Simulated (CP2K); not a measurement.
Two runs for the C K edge of methane. Run A: CP2K XAS_TDP, all-electron GAPW, PBEh(45%), aug-cc-pVTZ, TDA, no relativity. Run B differs in one setting.

First lines with a strength over 0.0015. A:

```csv
atom,energy (eV),states,"strength, one atom"
C1 (bonded to 4 H),283.98,3,0.0573
,285.26,3,0.0173
,286.06,3,0.0483
,289.89,3,0.0162
,291.38,3,0.0441
```

B:

```csv
atom,energy (eV),states,"strength, one atom"
C1 (bonded to 4 H),285.96,3,0.0727
,287.30,2,0.0115
,287.31,1,0.0058
,288.19,3,0.0453
,291.93,3,0.0162
```

Question: Which was it: scalar relativity switched on, the functional, GW2X switched on, the basis?

The functional (functional from PBEh(45%) to BHandHLYP; the lines alone don't name the new value). A functional moves all lines by electronvolts and changes their spacings and strengths. Against PBEh(45%) in aug-cc-pVTZ, the leading line moves by +1.98 eV, to 285.96 eV; the strength of C1's goes from 0.0573 to 0.0727. The next line of C1 over the strength cut lies 1.34 eV higher, against 1.28.

Run times and hardware (CP2K, core-level spectrum, CH4, 5 atoms, basis aug-cc-pVTZ), all on 2 threads of Arm Neoverse V1, shared host:

| level | wall time |
| --- | --- |
| PBEh(45%), all-electron | 21 s |
| BHandHLYP, all-electron | 20 s |

[Banner, clock and machine lines of the logs are left out without a mark of their own.]

[Logs are printed without paths, hosts, clocks, repeated set-up lines and the standing remarks that a program may print on its own settings, such as how far it seeks lower states.]

[Hosts, paths, dates, database ids (printed as entryN), source tags and the programs' standing remarks are cut or masked in the printed files.]
